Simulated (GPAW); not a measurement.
Records of electronic-structure calculations.

### VI3 monolayer in an electric field

The cell holds 8 atoms: 6 I and 2 V. Cell: a = 7.134 Å, b = 7.134 Å, c = 19.184 Å, α = 90.0°, β = 90.0°, γ = 120.0°. Vacuum lies along c.

```
method                                         : GPAW, PAW setups; slab in vacuum (and 2 further levels or steps)
program                                        : GPAW 26.7.0
settings of one run                            : mode pw, cutoff 400 eV, PBE, k mesh (6, 6), fermi-dirac smearing, smearing width 0.05 eV, nbands 160, dipole on, probe 5.8 Å, vac 8 Å, collinear spin, starting moments 0 0 0 1 1 0 0 0 μB
cost                                           : 10 runs, 3.9 h in all on 1 thread of Arm Neoverse V2, shared host (the runs of this entry)
notes                                          : One magnetic start was tried; another order may lie lower. The layer’s cell and atoms come from the relaxation; spin-orbit coupling and temperature are left out.
work function, both faces                      : 5.32 eV
dipole along the normal                        : 0.0015 e Å, near the numerical noise
induced dipole per field                       : 1.31 e Å per V/Å
out-of-plane polarisability per area, α/(ε0 A) : 5.37 Å
```

The field induces 1.31 e Å per V/Å, a polarisable thickness α/(ε0 A) of 5.37 Å beside 3.18 Å between the outermost nuclei. A perfect conductor would give the distance between its two image planes; a dielectric of thickness t gives t(1 - 1/ε). The induced dipole is linear in the field over this range.

[Logs are printed without paths, hosts, clocks, repeated set-up lines and the standing remarks that a program may print on its own settings, such as how far it seeks lower states.]

[Hosts, paths, dates, database ids (printed as entryN), source tags and the programs' standing remarks are cut or masked in the printed files.]
